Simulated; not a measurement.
# SrHfO3 (model cell, started as cubic perovskite with Hf in the octahedra): following an unstable mode, part 2 of 3

Wanted: the energy along a soft mode of SrHfO3 (model cell, started as cubic perovskite with Hf in the octahedra) and the structure at the end.

DFT PBEsol, scalar-relativistic, plane waves, PAW; PAW set soft_1.

So far, highest frequency on the path or at a solved wavevector (cm⁻¹): step 2 (phonons on a q mesh) 866. Also lowest frequency on the path (cm⁻¹): step 2 -176.

The structure was built from a prototype and need not be the compound's stable phase.

### 4. The mode frozen in, largest atomic shift 0.32 Å

The atoms are moved along the unstable eigenvector, the largest shift by 0.32 Å, with the cell fixed.

The input, input.yaml:

```yaml
crystal:
  lattice:
    - [4.1062838629, 4.1062838629, 0.0]
    - [4.1062838629, 0.0, 4.1062838629]
    - [4.1062838629, 0.0, -4.1062838629]
  atoms:
    - { symbol: Sr, position: [0.0, 0.5, 0.5] }
    - { symbol: Sr, position: [0.0, 0.0, 0.0] }
    - { symbol: Hf, position: [0.5, 0.25, 0.75] }
    - { symbol: Hf, position: [0.5, 0.75, 0.25] }
    - { symbol: O, position: [0.5551043663, 0.5, 0.5] }
    - { symbol: O, position: [0.4448956337, 0.0, 0.0] }
    - { symbol: O, position: [0.0, -0.0551043663, 0.5] }
    - { symbol: O, position: [0.0, 0.5551043663, 0.0] }
    - { symbol: O, position: [0.4448956337, 0.0551043663, 0.5] }
    - { symbol: O, position: [0.5551043663, 0.4448956337, 0.0] }
kpoints:
  mp_grid: { grid: [6, 6, 6] }
hamiltonian:
  xc: pbesol
  pseudopotentials: { kind: paw, paw: { folder: soft_1 }, xc_functional: pbe }
scf:
  occupations: { method: gaussian, width: 0.02 }
output:
  forces: true
  stress: true
  eigenvalues: true
```

Run with:

```sh
> dft run input.yaml --threads 8 --pin off --max-ram 16384MiB --backend cpu --events-out ev --progress --plain --runs-dir out
```

Numbers of over 12 decimals in the logs are rounded to 6 here.

Output:

```text
[...]
Crystal: 10 atoms, lattice volume = 138.477 Å³
Basis set: ecut = 420 eV, 2733 PW (Γ), exchange–correlation on 80×80×80 points (8 copies of the dense FFT grid, shifted against one another)
Bands: 65, of which v1, the nominal top of the filled ones, is band 54 counted from 1 (53 counted from 0)
Symmetry: 12 space group operations
[...]
k-points: 32 of 216
[...]
k-point 0: bands = [... 50 lower, 9.9194, 9.9264, 9.9264, 10.0351, 14.1205, 14.1277, 14.1277, 15.0638, ... 5 higher]
  k-point 1: bands = [... 50 lower, 9.6462, 9.8182, 9.9165, 9.9165, 14.4162, 14.4592, 14.4592, 15.5617, ... 5 higher]
  k-point 2: bands = [... 50 lower, 9.3783, 9.6846, 9.6846, 9.7207, 15.1363, 15.1363, 15.1867, 16.3180, ... 5 higher]
  k-point 31: bands = [... 50 lower, 9.4103, 9.4103, 9.7162, 9.7162, 15.5572, 15.5572, 16.2197, 16.2197, ... 5 higher]
[key lines of the parts left out:]
SCF converged after 10 iterations
Free energy (F): -41565.904409 eV
Fermi energy:    12.085482 eV
P = ⅓ Tr σ = -2.7508 GPa (-27.508 kbar)
```

Wall time 4.5 s (8 threads of Intel Xeon at 2.70GHz, shared host); peak memory 0.83 GiB; 27 s of CPU time.

Numbers from this step:

```yaml
pressure: -2.751 GPa
gap_on_the_k_mesh: 4.070 eV
energy_from_the_undistorted_cell: -34.32 meV/atom
```

The energy, extrapolated to zero smearing, is -34.32 meV/atom against the undistorted cell.

The run ends at a pressure of -2.75 GPa, with forces up to 0.14 eV/Å.

### 5. Energy along the mode, all amplitudes (two of the runs are shown above)

An imaginary frequency means negative curvature, so the energy should fall and then rise again as anharmonic terms take over.

This step gave:

* depth at the lowest point sampled: 34.32 meV/atom
* largest atomic shift at that point: 0.32 Å

The energy from the parent by largest atomic shift:

| largest atomic shift (Å) | energy from the parent (meV/atom) |
| --- | --- |
| 0.000 | 0 |
| 0.040 | -0.867 |
| 0.080 | -3.40 |
| 0.140 | -9.87 |
| 0.220 | -21.5 |
| 0.320 | -34.3 |
| 0.450 | -29.2 |
| 0.600 | 50.9 |

Displacement at unit largest shift by atom:

| atom | x (Å) | y (Å) | z (Å) | size |
| --- | --- | --- | --- | --- |
| Sr1 | 0.000 | 0.000 | 0.000 | 0.000 |
| Sr2 | 0.000 | 0.000 | 0.000 | 0.000 |
| Hf3 | 0.000 | 0.000 | 0.000 | 0.000 |
| Hf4 | 0.000 | 0.000 | 0.000 | 0.000 |
| O5 | 0.707 | 0.707 | 0.000 | 1.000 |
| O6 | -0.707 | -0.707 | 0.000 | 1.000 |
| O7 | -0.707 | 0.000 | -0.707 | 1.000 |
| O8 | 0.707 | 0.000 | 0.707 | 1.000 |
| O9 | 0.000 | -0.707 | 0.707 | 1.000 |
| O10 | 0.000 | 0.707 | -0.707 | 1.000 |

The lowest of the steps tried is at 0.32 Å, 34.3 meV/atom below the parent; the bottom of the well need not coincide with a step.

### 6. Relaxation from the frozen mode

Starting from the lowest point found, all atoms and the cell are let go, so that strain and other modes of the same symmetry can join in.

input.yaml: that of step 4 with these lines changed.

```diff
@@ -22,3 +22,3 @@
 scf:
-  occupations: { method: gaussian, width: 0.02 }
+  occupations: { method: fixed }
 output:
@@ -27 +27,6 @@
   eigenvalues: true
+relax:
+  adjacent_minimum: "off"
+  f_tol: 0.002
+  max_steps: 120
+  cell: { stress_tol: 0.03 }
```

Output:

```text
[...]
Crystal: 10 atoms, lattice volume = 138.477 Å³
Basis set: ecut = 420 eV, 2733 PW (Γ), exchange–correlation on 80×80×80 points (8 copies of the dense FFT grid, shifted against one another)
Bands: 65, of which v1, the nominal top of the filled ones, is band 54 counted from 1 (53 counted from 0)
Symmetry: 12 space group operations
[...]
k-points: 32 of 216
[...]
SCF iter   1: F=—  HF=-41568.328851 eV  |F-HF|=—  |Δ(HF+E_count)|=         —  Δρ=9.22e-2  dr2=9.43e0  ethr=3.10e-3  ⟨swp⟩=5.2  Hψ=7174  notcnv=0  defer=243
[...]
SCF iter  10: F=-41565.904409 eV  HF=-41565.904409 eV  |F-HF|=3.13e-10  |Δ(HF+E_count)|=   5.14e-9  Δρ=1.31e-6  dr2=1.64e-9  ethr=9.26e-11  ⟨swp⟩=17.2  Hψ=13170  notcnv=0
SCF 1 converged in 10 iterations: F = -41565.904409 eV  dr2 = 1.64e-9
[...]
relax step   1: F+E_penalty+E_count = -41565.90440878 eV  Δ(F+E_penalty+E_count) = +0.000e0 eV  max|allowed force component| = 1.009e-1 eV/Å  Δτ_max = 0.0000 Å  P = -2.751 GPa  Ω = 138.477 Å³  (10 SCF iters, dr2 threshold 1.00e-7 eV, accepted)
Crystal: 10 atoms, lattice volume = 134.480 Å³
Basis set: ecut = 420 eV, 2661 PW (Γ), exchange–correlation on 80×80×80 points (8 copies of the dense FFT grid, shifted against one another)
[...]
iter 1 solved again at ethr=1.39e-5 eV; its pass at ethr=3.10e-3 eV (dr2=1.50e-2 eV) is discarded
[...]
SCF iter   7: F=-41565.958888 eV  HF=-41565.958887 eV  |F-HF|=8.59e-8  |Δ(HF+E_count)|=   2.28e-7  Δρ=1.10e-5  dr2=8.82e-8  ethr=9.26e-10  ⟨swp⟩=13.9  Hψ=14048  notcnv=0
SCF 2 converged in 7 iterations: F = -41565.958888 eV  dr2 = 8.82e-8
relax step   2: F+E_penalty+E_count = -41565.95888755 eV  Δ(F+E_penalty+E_count) = -5.448e-2 eV  max|allowed force component| = 6.561e-2 eV/Å  Δτ_max = 0.0457 Å  P = +1.519 GPa  Ω = 134.480 Å³  energy of the carried Pulay correction = +9.467e-3 eV  (7 SCF iters, dr2 threshold 1.00e-6 eV, accepted)
Crystal: 10 atoms, lattice volume = 134.918 Å³
Basis set: ecut = 420 eV, 2685 PW (Γ), exchange–correlation on 80×80×80 points (8 copies of the dense FFT grid, shifted against one another)
[...]
SCF iter   5: F=-41565.966216 eV  HF=-41565.966217 eV  |F-HF|=6.19e-7  |Δ(HF+E_count)|=   2.34e-6  Δρ=3.10e-5  dr2=8.30e-7  ethr=9.26e-10  ⟨swp⟩=12.6  Hψ=14547  notcnv=0
SCF 3 converged in 5 iterations: F = -41565.966216 eV  dr2 = 8.30e-7
relax step   3: F+E_penalty+E_count = -41565.96621592 eV  Δ(F+E_penalty+E_count) = -7.328e-3 eV  max|allowed force component| = 2.431e-2 eV/Å  Δτ_max = 0.0108 Å  P = +0.968 GPa  Ω = 134.918 Å³  energy of the carried Pulay correction = +8.415e-3 eV  (5 SCF iters, dr2 threshold 1.00e-6 eV, accepted)
[...]
relax step   4: F+E_penalty+E_count = -41565.96863112 eV  Δ(F+E_penalty+E_count) = -2.415e-3 eV  max|allowed force component| = 1.563e-2 eV/Å  Δτ_max = 0.0142 Å  P = -0.437 GPa  Ω = 135.728 Å³  energy of the carried Pulay correction = +6.481e-3 eV  (6 SCF iters, dr2 threshold 1.00e-6 eV, accepted)
[...]
relax step   5: F+E_penalty+E_count = -41565.97013355 eV  Δ(F+E_penalty+E_count) = -1.502e-3 eV  max|allowed force component| = 3.694e-4 eV/Å  Δτ_max = 0.0054 Å  P = -0.006 GPa  Ω = 135.481 Å³  energy of the carried Pulay correction = +7.069e-3 eV  (5 SCF iters, dr2 threshold 7.94e-7 eV, accepted)
[...]
relax step   6: F+E_penalty+E_count = -41565.96371576 eV  Δ(F+E_penalty+E_count) = +6.418e-3 eV  max|allowed force component| = 2.994e-4 eV/Å  Δτ_max = 0.0000 Å  P = -0.093 GPa  Ω = 135.481 Å³  stress off target by 1.22e-1 GPa  SCF on the basis re-selected at this cell (its energy is not comparable with the rows above)  (8 SCF iters)
[...]
relax step   7: F+E_penalty+E_count = -41565.96392734 eV  Δ(F+E_penalty+E_count) = -2.116e-4 eV  max|allowed force component| = 1.393e-5 eV/Å  Δτ_max = 0.0005 Å  P = -0.004 GPa  Ω = 135.404 Å³  energy of the carried Pulay correction = +1.835e-4 eV  (4 SCF iters, dr2 threshold 3.74e-8 eV, accepted)
[...]
SCF iter   1: F=—  HF=-41565.963759 eV  |F-HF|=—  |Δ(HF+E_count)|=         —  Δρ=6.89e-6  dr2=3.90e-8  ethr=1.31e-6  ⟨swp⟩=3.9  Hψ=12983  notcnv=0  defer=283
eigensolver tolerance schedule: the retry pair's looser diagonalisation over-reported the residual by 36104.55 of it (diagonalisation noise at an unbounded share of the residual, at the tolerance the schedule requests for it); recorded, not acted on — ethr = c·dr2/N_el stays at c = 1.0e-1
[...]
SCF iter   2: F=—  HF=-41565.963764 eV  |F-HF|=—  |Δ(HF+E_count)|=   5.51e-6  Δρ=4.51e-6  dr2=2.35e-8  ethr=3.62e-11  ⟨swp⟩=4.1  Hψ=6258  notcnv=0  defer=279
[...]
SCF iter   5: F=-41565.963764 eV  HF=-41565.963764 eV  |F-HF|=0.00e0  |Δ(HF+E_count)|=  1.46e-10  Δρ=1.60e-7  dr2=2.02e-11  ethr=1.00e-12  ⟨swp⟩=15.7  Hψ=14565  notcnv=0
SCF 8 converged in 5 iterations: F = -41565.963764 eV  dr2 = 2.02e-11
[...]
relax step   8: F+E_penalty+E_count = -41565.96376421 eV  Δ(F+E_penalty+E_count) = +1.631e-4 eV  max|allowed force component| = 2.894e-5 eV/Å  Δτ_max = 0.0000 Å  P = -0.006 GPa  Ω = 135.404 Å³  stress off target by 7.97e-3 GPa  SCF on the basis re-selected at this cell (its energy is not comparable with the rows above)  (5 SCF iters)
[...]
SCF converged after 5 iterations
Free energy (F): -41565.963764 eV
[...]
Internal energy: -41565.963764 eV  (E = F + TS)
E sigma→0 (E₀):  -41565.963764 eV
Fermi energy:    10.349027 eV
[...]
--- Forces (eV/Å), atoms counted from 1 ---
  atom   1  Sr     0.00000000    -0.00000000     0.00000000
  atom   2  Sr     0.00000000     0.00000000    -0.00000000
  atom   3  Hf     0.00000000    -0.00000000     0.00000000
  atom   4  Hf     0.00000000     0.00000000    -0.00000000
  atom   5  O     -0.00002894    -0.00002894    -0.00000000
  atom   6  O      0.00002894     0.00002894     0.00000000
  atom   7  O      0.00002894    -0.00000000     0.00002894
  atom   8  O     -0.00002894     0.00000000    -0.00002894
  atom   9  O      0.00000000     0.00002894    -0.00002894
  atom  10  O     -0.00000000    -0.00002894     0.00002894
  max |Σ_I F_I| component: 1.39e-17 eV/Å
--- Stress (GPa, compression-positive) ---
       -0.005570       0.001200       0.001200
        0.001200      -0.005570      -0.001200
        0.001200      -0.001200      -0.005570
  P = ⅓ Tr σ = -0.0056 GPa (-0.056 kbar)
--- Band table (eV; the first three rows and the last of 32) ---
  k-point 0: bands = [... 50 lower, 10.0585, 10.1749, 10.1749, 10.3490, 14.4175, 14.5330, 14.5330, 15.6233, ... 7 higher]
  k-point 1: bands = [... 50 lower, 9.8763, 10.0052, 10.1343, 10.1343, 14.7182, 14.8523, 14.8523, 16.1342, ... 7 higher]
  k-point 2: bands = [... 50 lower, 9.5931, 9.9029, 9.9222, 9.9222, 15.4884, 15.5102, 15.5102, 16.5456, ... 7 higher]
  k-point 31: bands = [... 50 lower, 9.7236, 9.7236, 9.9963, 9.9963, 15.8398, 15.8398, 16.5088, 16.5088, ... 7 higher]
--- Relaxed structure (6 steps of the walk, 6 accepted, 2 SCFs on fresh bases) ---
  F+E_penalty+E_count = -41565.96376421 eV   max|allowed force component| = 2.894e-5 eV/Å   (the final SCF, on the basis selected at the relaxed cell)
  cell:  # Å, volume = 135.4040 Å³
    - [4.086771, 4.086771, 1.734723475976807e-18]
    - [4.086771, 1.214306433183765e-17, 4.086771]
    - [4.064658, 0.022114, -4.064658]
  atoms:
    - { symbol: Sr, position: [-3.7184746384463785e-19, 0.5, 0.500000] }
    - { symbol: Sr, position: [-1.0561395253564394e-19, 0, 1.3729813829633735e-19] }
    - { symbol: Hf, position: [0.500000, 0.250000, 0.750000] }
    - { symbol: Hf, position: [0.500000, 0.750000, 0.250000] }
    - { symbol: O, position: [0.566445, 0.500000, 0.500000] }
    - { symbol: O, position: [0.433555, 5.022279786733582e-19, -5.077225699504003e-19] }
    - { symbol: O, position: [2.168404344971009e-19, -0.066445, 0.500000] }
    - { symbol: O, position: [-6.505213034913027e-19, 0.566445, 0.0] }
    - { symbol: O, position: [0.433555, 0.066445, 0.500000] }
    - { symbol: O, position: [0.566445, 0.433555, -2.7755575615628914e-17] }
```

Run time: 33 s. Hardware: 8 threads; peak memory 0.87 GiB; 3.4 min of CPU time.

Step by step:

| step | energy less that of the first step (eV) | largest force component (eV/Å) | pressure (GPa) | volume (Å³) |
| --- | --- | --- | --- | --- |
| 1 | 0.0000 | 0.1009 | -2.75 | 138.48 |
| 2 | -0.0545 | 0.0656 | 1.52 | 134.48 |
| 3 | -0.0618 | 0.0243 | 0.97 | 134.92 |
| 4 | -0.0642 | 0.0156 | -0.44 | 135.73 |
| 5 | -0.0657 | 0.0004 | -0.01 | 135.48 |
| 6* | -0.0593 | 0.0003 | -0.09 | 135.48 |
| 7 | -0.0595 | 0.0000 | 0.00 | 135.40 |
| 8* | -0.0594 | 0.0000 | -0.01 | 135.40 |

Relaxation steps marked * repeat the geometry before them on a plane-wave basis chosen anew for their cell, so energy and pressure can jump there.

The run keeps the 12 symmetry operations that it works with, so distortions that break them were not tested.

| conventional cell, symmetrised | before | after | change |
| --- | --- | --- | --- |
| a (Å) | 5.807 | 5.780 | -0.5 % |
| b (Å) | 5.807 | 5.780 | -0.5 % |
| c (Å) | 14.225 | 14.042 | -1.3 % |
| volume (Å³/atom) | 13.85 | 13.54 | -2.2 % |

The atoms that moved most (Å, as changes of fractional coordinates times the final cell):

| atom | dx | dy | dz | length |
| --- | --- | --- | --- | --- |
| O7 | -0.046 | 0.000 | -0.046 | 0.066 |
| O9 | 0.000 | -0.046 | 0.046 | 0.066 |
| O6 | -0.046 | -0.046 | 0.000 | 0.066 |
| O8 | 0.046 | 0.000 | 0.046 | 0.066 |
| O10 | 0.000 | 0.046 | -0.046 | 0.066 |
| O5 | 0.046 | 0.046 | 0.000 | 0.066 |

Numbers from this step:

```
pressure          : -0.005570 GPa
gap on the k-mesh : 4.068 eV
volume per atom   : 13.54 Å³
```

The distorted start has space group R-3c; the relaxation ends in R-3c.

### 7. The new phase in its own primitive cell

The relaxed structure is symmetrised, reduced to its primitive cell and relaxed tightly, as its phonons need.

input.yaml, the sections that differ from step 6:

```yaml
crystal:
  lattice:
    - [2.8897835576, 1.6684173149, 4.6806949284]
    - [-2.8897835576, 1.6684173149, 4.6806949284]
    - [0.0, -3.3368346297, 4.6806949284]
  atoms:
    - { symbol: Sr, position: [0.25, 0.25, 0.25] }
    - { symbol: Sr, position: [0.75, 0.75, 0.75] }
    - { symbol: Hf, position: [0.5, 0.5, 0.5] }
    - { symbol: Hf, position: [0.0, 0.0, 0.0] }
    - { symbol: O, position: [0.8164449123, 0.25, 0.6835550877] }
    - { symbol: O, position: [0.1835550877, 0.75, 0.3164449123] }
    - { symbol: O, position: [0.6835550877, 0.8164449123, 0.25] }
    - { symbol: O, position: [0.3164449123, 0.1835550877, 0.75] }
    - { symbol: O, position: [0.25, 0.6835550877, 0.8164449123] }
    - { symbol: O, position: [0.75, 0.3164449123, 0.1835550877] }
relax:
  adjacent_minimum: "off"
  f_tol: 0.001
  max_steps: 60
  cell: { stress_tol: 0.01 }
# kpoints, hamiltonian, scf, output: as in step 6
```

Output:

```text
[...]
Crystal: 10 atoms, lattice volume = 135.404 Å³
Basis set: ecut = 420 eV, 2685 PW (Γ), exchange–correlation on 80×80×80 points (8 copies of the dense FFT grid, shifted against one another)
Bands: 65, of which v1, the nominal top of the filled ones, is band 54 counted from 1 (53 counted from 0)
Symmetry: 12 space group operations
[...]
k-points: 32 of 216
[...]
- { symbol: Hf, position: [0.5, 0.5, 0.5] }
    - { symbol: Hf, position: [0.0, 0.0, 0.0] }
    - { symbol: O, position: [0.8164449123, 0.25, 0.6835550877] }
    - { symbol: O, position: [0.1835550877, 0.75, 0.316445] }
    - { symbol: O, position: [0.6835550877, 0.816445, 0.250000] }
    - { symbol: O, position: [0.3164449123, 0.183555, 0.75] }
    - { symbol: O, position: [0.250000, 0.683555, 0.8164449123] }
    - { symbol: O, position: [0.750000, 0.3164449123, 0.1835550877] }
[key lines of the parts left out:]
SCF converged after 7 iterations
Free energy (F): -41565.963764 eV
Fermi energy:    10.349026 eV
P = ⅓ Tr σ = -0.0056 GPa (-0.056 kbar)
```

It took 9.1 s on 8 threads; peak memory 0.84 GiB.

Little changed from the start: no atom moved by 0.005 Å and no cell edge by 0.1 %.

Numbers from this step:

```
pressure           : -0.005577 GPa
direct gap on mesh : 4.068 eV
```

The largest force component left is 0.041 meV/Å and the pressure is -0.006 GPa, within the tolerances set. The cell now holds 13.54 Å³/atom.

[end of part 2 of 3]

[Logs are printed without paths, hosts, clocks, repeated set-up lines and the standing remarks that a program may print on its own settings, such as how far it seeks lower states.]

[Hosts, paths, dates, database ids (printed as entryN), source tags and the programs' standing remarks are cut or masked in the printed files.]
